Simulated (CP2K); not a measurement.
# Core excitations of methyl acetate, part 2 of 3

Aim: the absorption lines of gas-phase methyl acetate (C K edge), atom by atom, and how they depend on functional, basis and the core-level correction.

CP2K 2026.2; core excitations of methyl acetate by linear-response TDDFT with core-valence separation.

So far. Step 2 (Geometry): The optimisation converged. Bond lengths (Å): C1–O2 1.450, O2–C3 1.367, C3–C4 1.508, C3–O5 1.219, C–H 1.093 to 1.098.

**4. GW2X correction, C K edge**

Level of this step: core excitations by linear-response TDDFT with core-valence separation, all-electron GAPW, PBEh(45%), GW2X correction of the core level (CP2K).

Changed: GW2X switched on. The orbitals of the earlier run with this functional and basis are copied in, so most of the SCF is skipped.

The input, run.inp:

```
&GLOBAL
  PROJECT mol
  RUN_TYPE ENERGY
  PRINT_LEVEL LOW
  PREFERRED_DIAG_LIBRARY SCALAPACK
&END GLOBAL
&FORCE_EVAL
  &DFT
    BASIS_SET_FILE_NAME EMSL_BASIS_SETS
    POTENTIAL_FILE_NAME POTENTIAL
    AUTO_BASIS RI_XAS MEDIUM
    CHARGE 0
    &MGRID
      CUTOFF 300
      REL_CUTOFF 50
      NGRIDS 5
    &END MGRID
    &QS
      METHOD GAPW
    &END QS
    &POISSON
      PERIODIC NONE
      PSOLVER WAVELET
    &END POISSON
    &SCF
      SCF_GUESS RESTART
      EPS_SCF 1.0E-07
      MAX_SCF 60
    &END SCF
    &XC
      &XC_FUNCTIONAL
        &HYB_GGA_XC_PBEH
          _BETA 0.45
        &END HYB_GGA_XC_PBEH
      &END XC_FUNCTIONAL
      &HF
        FRACTION 0.45
        &MEMORY
          MAX_MEMORY 6000
        &END MEMORY
      &END HF
    &END XC
    &XAS_TDP
      &DONOR_STATES
        DEFINE_EXCITED BY_INDEX
        ATOM_LIST 1 3 4
        STATE_TYPES 1s 1s 1s
        N_SEARCH 5
        LOCALIZE
      &END DONOR_STATES
      TAMM_DANCOFF T
      N_EXCITED 30
      GRID C 150 200
      &KERNEL
        RI_REGION 3
        &XC_FUNCTIONAL
          &HYB_GGA_XC_PBEH
            _BETA 0.45
          &END HYB_GGA_XC_PBEH
        &END XC_FUNCTIONAL
        &EXACT_EXCHANGE
          FRACTION 0.45
        &END EXACT_EXCHANGE
      &END KERNEL
      &GW2X
      &END GW2X
    &END XAS_TDP
    &LOCALIZE
    &END LOCALIZE
  &END DFT
  &SUBSYS
    &CELL
      ABC 13 13 13
      PERIODIC NONE
    &END CELL
    &TOPOLOGY
      &CENTER_COORDINATES
      &END CENTER_COORDINATES
    &END TOPOLOGY
    &COORD
      C     1.851201    0.258926    0.107485
      O     0.483275    0.165731    0.579841
      C    -0.437471   -0.119639   -0.389043
      C    -1.824054   -0.204293    0.196935
      O    -0.141717   -0.280179   -1.561067
      H     1.944755    1.060112   -0.636404
      H     2.448905    0.480775    0.996115
      H     2.163882   -0.689036   -0.347849
      H    -2.542105   -0.427022   -0.596948
      H    -2.086348    0.742778    0.686048
      H    -1.860323   -0.988153    0.964888
    &END COORD
    &KIND C
      BASIS_SET aug-cc-pVDZ
      POTENTIAL ALL
    &END KIND
    &KIND O
      BASIS_SET aug-cc-pVDZ
      POTENTIAL ALL
    &END KIND
    &KIND H
      BASIS_SET aug-cc-pVDZ
      POTENTIAL ALL
    &END KIND
  &END SUBSYS
&END FORCE_EVAL
```

The run is started by

```
$ OMP_NUM_THREADS=4 cp2k.psmp -i run.inp -o run.out
```

Numbers of over 12 decimals in the logs are rounded to 6 here.

The program printed:

```text
 [... SCF ...]
 Total energy:                                              -268.136435
 [...]
  # Start of calculations for donor state of type 1s for atom   3 of kind C
    The following localized MO(s) have been associated with the donor state(s)
    based on the overlap with the components of a minimal STO basis:
                                             Spin   MO index     overlap(sum)
                                                1          3          0.99821
    The next best overlap for spin 1 is 0.00000 for MO with index    1
    Mulliken population analysis retricted to the associated MO(s) yields:
                                                  Spin  MO index     charge
                                                     1         3      0.999
    - GW2X correction for donor MO with spin  1 and MO index    3:
                             iteration                convergence (eV)
                                     1                       11.212548
                                     2                        1.166961
                                     3                        0.006323
      Final GW2X shift for this donor MO (eV):   6.707592
    Calculations done:
    First singlet XAS excitation energy (eV):                290.240825
    Ionization potentials for XPS (GW2X):                    296.440700
  # Start of calculations for donor state of type 1s for atom   4 of kind C
    The following localized MO(s) have been associated with the donor state(s)
    based on the overlap with the components of a minimal STO basis:
                                             Spin   MO index     overlap(sum)
                                                1          5          0.99177
    The next best overlap for spin 1 is 0.00000 for MO with index    1
    Mulliken population analysis retricted to the associated MO(s) yields:
                                                  Spin  MO index     charge
                                                     1         5      0.992
    - GW2X correction for donor MO with spin  1 and MO index    5:
                             iteration                convergence (eV)
                                     1                       11.297581
[...]
Final GW2X shift for this donor MO (eV):   6.541169
    Calculations done:
    First singlet XAS excitation energy (eV):                290.108446
    Ionization potentials for XPS (GW2X):                    292.797925
  # Computing the RI 3-center Exchange integrals for batch    2(/   2) of 1 atoms of kind: C
  # Start of calculations for donor state of type 1s for atom   1 of kind C
    The following localized MO(s) have been associated with the donor state(s)
    based on the overlap with the components of a minimal STO basis:
                                             Spin   MO index     overlap(sum)
                                                1          4          0.99426
    The next best overlap for spin 1 is 0.00000 for MO with index    1
    Mulliken population analysis retricted to the associated MO(s) yields:
                                                  Spin  MO index     charge
                                                     1         4      0.994
    - GW2X correction for donor MO with spin  1 and MO index    4:
                             iteration                convergence (eV)
[...]
2                        1.201308
                                     3                        0.006945
      Final GW2X shift for this donor MO (eV):   6.712646
    Calculations done:
    First singlet XAS excitation energy (eV):                291.635237
    Ionization potentials for XPS (GW2X):                    294.077214
  !===========================================================================!
  !     End of TDDFPT driven X-rays absorption spectroscopy calculations      !
  !===========================================================================!
 ENERGY| Total FORCE_EVAL ( QS ) energy [hartree]           -266.855473
```

The job ended after 18 s (4 threads of Arm Neoverse V1, shared host; peak memory 1.9 GiB; 51 s of CPU time).

The closing ENERGY line (-266.855 Ha) differs from the SCF total energy (-268.136 Ha); it is printed after the GW2X step and isn't used here.

Against PBEh(45%) in aug-cc-pVDZ, the leading lines move by +6.71 eV (C1, to 291.63), +6.71 eV (C3, to 290.24) and +6.55 eV (C4, to 291.56).

```tsv
atom	GW2X shift (eV)	core ionisation energy (eV)	leading line (eV)	term value (eV)
C1	6.71	294.08	291.63	2.45
C3	6.71	296.44	290.24	6.20
C4	6.54	292.80	291.56	1.24
```

**5. Another functional, C K edge**

Changed: functional from PBEh(45%) to PBEh(60%).

The input, run.inp:

```
&GLOBAL
  PROJECT mol
  RUN_TYPE ENERGY
  PRINT_LEVEL LOW
  PREFERRED_DIAG_LIBRARY SCALAPACK
&END GLOBAL
&FORCE_EVAL
  &DFT
    BASIS_SET_FILE_NAME EMSL_BASIS_SETS
    POTENTIAL_FILE_NAME POTENTIAL
    AUTO_BASIS RI_XAS MEDIUM
    CHARGE 0
    &MGRID
      CUTOFF 300
      REL_CUTOFF 50
      NGRIDS 5
    &END MGRID
    &QS
      METHOD GAPW
    &END QS
    &POISSON
      PERIODIC NONE
      PSOLVER WAVELET
    &END POISSON
    &SCF
      SCF_GUESS ATOMIC
      EPS_SCF 1.0E-07
      MAX_SCF 60
    &END SCF
    &XC
      &XC_FUNCTIONAL
        &HYB_GGA_XC_PBEH
          _BETA 0.60
        &END HYB_GGA_XC_PBEH
      &END XC_FUNCTIONAL
      &HF
        FRACTION 0.6
        &MEMORY
          MAX_MEMORY 6000
        &END MEMORY
      &END HF
    &END XC
    &XAS_TDP
      &DONOR_STATES
        DEFINE_EXCITED BY_INDEX
        ATOM_LIST 1 3 4
        STATE_TYPES 1s 1s 1s
        N_SEARCH 5
        LOCALIZE
      &END DONOR_STATES
      TAMM_DANCOFF T
      N_EXCITED 30
      GRID C 150 200
      &KERNEL
        RI_REGION 3
        &XC_FUNCTIONAL
          &HYB_GGA_XC_PBEH
            _BETA 0.60
          &END HYB_GGA_XC_PBEH
        &END XC_FUNCTIONAL
        &EXACT_EXCHANGE
          FRACTION 0.6
        &END EXACT_EXCHANGE
      &END KERNEL
    &END XAS_TDP
    &LOCALIZE
    &END LOCALIZE
  &END DFT
  &SUBSYS
    &CELL
      ABC 13 13 13
      PERIODIC NONE
    &END CELL
    &TOPOLOGY
      &CENTER_COORDINATES
      &END CENTER_COORDINATES
    &END TOPOLOGY
    &COORD
      C     1.851201    0.258926    0.107485
      O     0.483275    0.165731    0.579841
      C    -0.437471   -0.119639   -0.389043
      C    -1.824054   -0.204293    0.196935
      O    -0.141717   -0.280179   -1.561067
      H     1.944755    1.060112   -0.636404
      H     2.448905    0.480775    0.996115
      H     2.163882   -0.689036   -0.347849
      H    -2.542105   -0.427022   -0.596948
      H    -2.086348    0.742778    0.686048
      H    -1.860323   -0.988153    0.964888
    &END COORD
    &KIND C
      BASIS_SET aug-cc-pVDZ
      POTENTIAL ALL
    &END KIND
    &KIND O
      BASIS_SET aug-cc-pVDZ
      POTENTIAL ALL
    &END KIND
    &KIND H
      BASIS_SET aug-cc-pVDZ
      POTENTIAL ALL
    &END KIND
  &END SUBSYS
&END FORCE_EVAL
```

The program printed:

```text
 [... SCF ...]
 Total energy:                                              -268.150460
 [...]
  # Start of calculations for donor state of type 1s for atom   3 of kind C
    The following localized MO(s) have been associated with the donor state(s)
    based on the overlap with the components of a minimal STO basis:
                                             Spin   MO index     overlap(sum)
                                                1          3          0.99835
[...]
Mulliken population analysis retricted to the associated MO(s) yields:
                                                  Spin  MO index     charge
                                                     1         4      0.995
    Calculations done:
    First singlet XAS excitation energy (eV):                288.960298
  !===========================================================================!
  !     End of TDDFPT driven X-rays absorption spectroscopy calculations      !
  !===========================================================================!
 ENERGY| Total FORCE_EVAL ( QS ) energy [hartree]           -268.150460
```

The job ended after 52 s (4 threads; peak memory 1.9 GiB; 2.3 min of CPU time).

Against PBEh(45%) in aug-cc-pVDZ, the leading lines move by +4.04 eV (C1, to 288.96), +3.56 eV (C3, to 287.09) and +4.53 eV (C4, to 289.54); the strength of C1's goes from 0.0413 to 0.0616. The next line of C1 over the strength cut lies 1.66 eV higher, against 0.85.

**6. Another basis, C K edge**

Changed: basis from aug-cc-pVDZ to 6-31G*.

The input, run.inp:

```
&GLOBAL
  PROJECT mol
  RUN_TYPE ENERGY
  PRINT_LEVEL LOW
  PREFERRED_DIAG_LIBRARY SCALAPACK
&END GLOBAL
&FORCE_EVAL
  &DFT
    BASIS_SET_FILE_NAME EMSL_BASIS_SETS
    POTENTIAL_FILE_NAME POTENTIAL
    AUTO_BASIS RI_XAS MEDIUM
    CHARGE 0
    &MGRID
      CUTOFF 300
      REL_CUTOFF 50
      NGRIDS 5
    &END MGRID
    &QS
      METHOD GAPW
    &END QS
    &POISSON
      PERIODIC NONE
      PSOLVER WAVELET
    &END POISSON
    &SCF
      SCF_GUESS ATOMIC
      EPS_SCF 1.0E-07
      MAX_SCF 60
    &END SCF
    &XC
      &XC_FUNCTIONAL
        &HYB_GGA_XC_PBEH
          _BETA 0.45
        &END HYB_GGA_XC_PBEH
      &END XC_FUNCTIONAL
      &HF
        FRACTION 0.45
        &MEMORY
          MAX_MEMORY 6000
        &END MEMORY
      &END HF
    &END XC
    &XAS_TDP
      &DONOR_STATES
        DEFINE_EXCITED BY_INDEX
        ATOM_LIST 1 3 4
        STATE_TYPES 1s 1s 1s
        N_SEARCH 5
        LOCALIZE
      &END DONOR_STATES
      TAMM_DANCOFF T
      N_EXCITED 30
      GRID C 150 200
      &KERNEL
        RI_REGION 3
        &XC_FUNCTIONAL
          &HYB_GGA_XC_PBEH
            _BETA 0.45
          &END HYB_GGA_XC_PBEH
        &END XC_FUNCTIONAL
        &EXACT_EXCHANGE
          FRACTION 0.45
        &END EXACT_EXCHANGE
      &END KERNEL
    &END XAS_TDP
    &LOCALIZE
    &END LOCALIZE
  &END DFT
  &SUBSYS
    &CELL
      ABC 13 13 13
      PERIODIC NONE
    &END CELL
    &TOPOLOGY
      &CENTER_COORDINATES
      &END CENTER_COORDINATES
    &END TOPOLOGY
    &COORD
      C     1.851201    0.258926    0.107485
      O     0.483275    0.165731    0.579841
      C    -0.437471   -0.119639   -0.389043
      C    -1.824054   -0.204293    0.196935
      O    -0.141717   -0.280179   -1.561067
      H     1.944755    1.060112   -0.636404
      H     2.448905    0.480775    0.996115
      H     2.163882   -0.689036   -0.347849
      H    -2.542105   -0.427022   -0.596948
      H    -2.086348    0.742778    0.686048
      H    -1.860323   -0.988153    0.964888
    &END COORD
    &KIND C
      BASIS_SET 6-31G*
      POTENTIAL ALL
    &END KIND
    &KIND O
      BASIS_SET 6-31G*
      POTENTIAL ALL
    &END KIND
    &KIND H
      BASIS_SET 6-31G*
      POTENTIAL ALL
    &END KIND
  &END SUBSYS
&END FORCE_EVAL
```

The program printed:

```text
 [... SCF ...]
 Total energy:                                              -268.093881
 [...]
  # Start of calculations for donor state of type 1s for atom   3 of kind C
    The following localized MO(s) have been associated with the donor state(s)
    based on the overlap with the components of a minimal STO basis:
                                             Spin   MO index     overlap(sum)
                                                1          3          1.00037
[...]
Mulliken population analysis retricted to the associated MO(s) yields:
                                                  Spin  MO index     charge
                                                     1         4      0.999
    Calculations done:
    First singlet XAS excitation energy (eV):                285.159644
  !===========================================================================!
  !     End of TDDFPT driven X-rays absorption spectroscopy calculations      !
  !===========================================================================!
 ENERGY| Total FORCE_EVAL ( QS ) energy [hartree]           -268.093881
```

It took 30 s on 4 threads; peak memory 1.4 GiB; 63 s of CPU time.

Against PBEh(45%) in aug-cc-pVDZ, the leading lines move by +0.24 eV (C1, to 285.16) and +0.08 eV (C3, to 283.61); the strength of C1's goes from 0.0413 to 0.0574. For C4 the rule picks another line of the list in the two runs, so no shift is given. The next line of C1 over the strength cut lies 0.68 eV higher, against 0.85.

```tsv
atom	energy (eV)	states	strength, one atom
C1 (bonded to O and 3 H)	285.16	1	0.0574
	285.84	1	0.0026
	287.03	1	0.0486
	287.38	1	0.0488
C3 (bonded to C and 2 O)	283.61	1	0.0764
	289.83	1	0.0214
	290.67	1	0.0068
	291.42	1	0.0063
C4 (bonded to C and 3 H)	283.60	1	0.0019
	285.62	1	0.0235
	285.83	1	0.0348
	286.35	1	0.0487
```

[end of part 2 of 3]

[Banner, clock and machine lines of the logs are left out without a mark of their own.]

[Logs are printed without paths, hosts, clocks, repeated set-up lines and the standing remarks that a program may print on its own settings, such as how far it seeks lower states.]

[Hosts, paths, dates, database ids (printed as entryN), source tags and the programs' standing remarks are cut or masked in the printed files.]
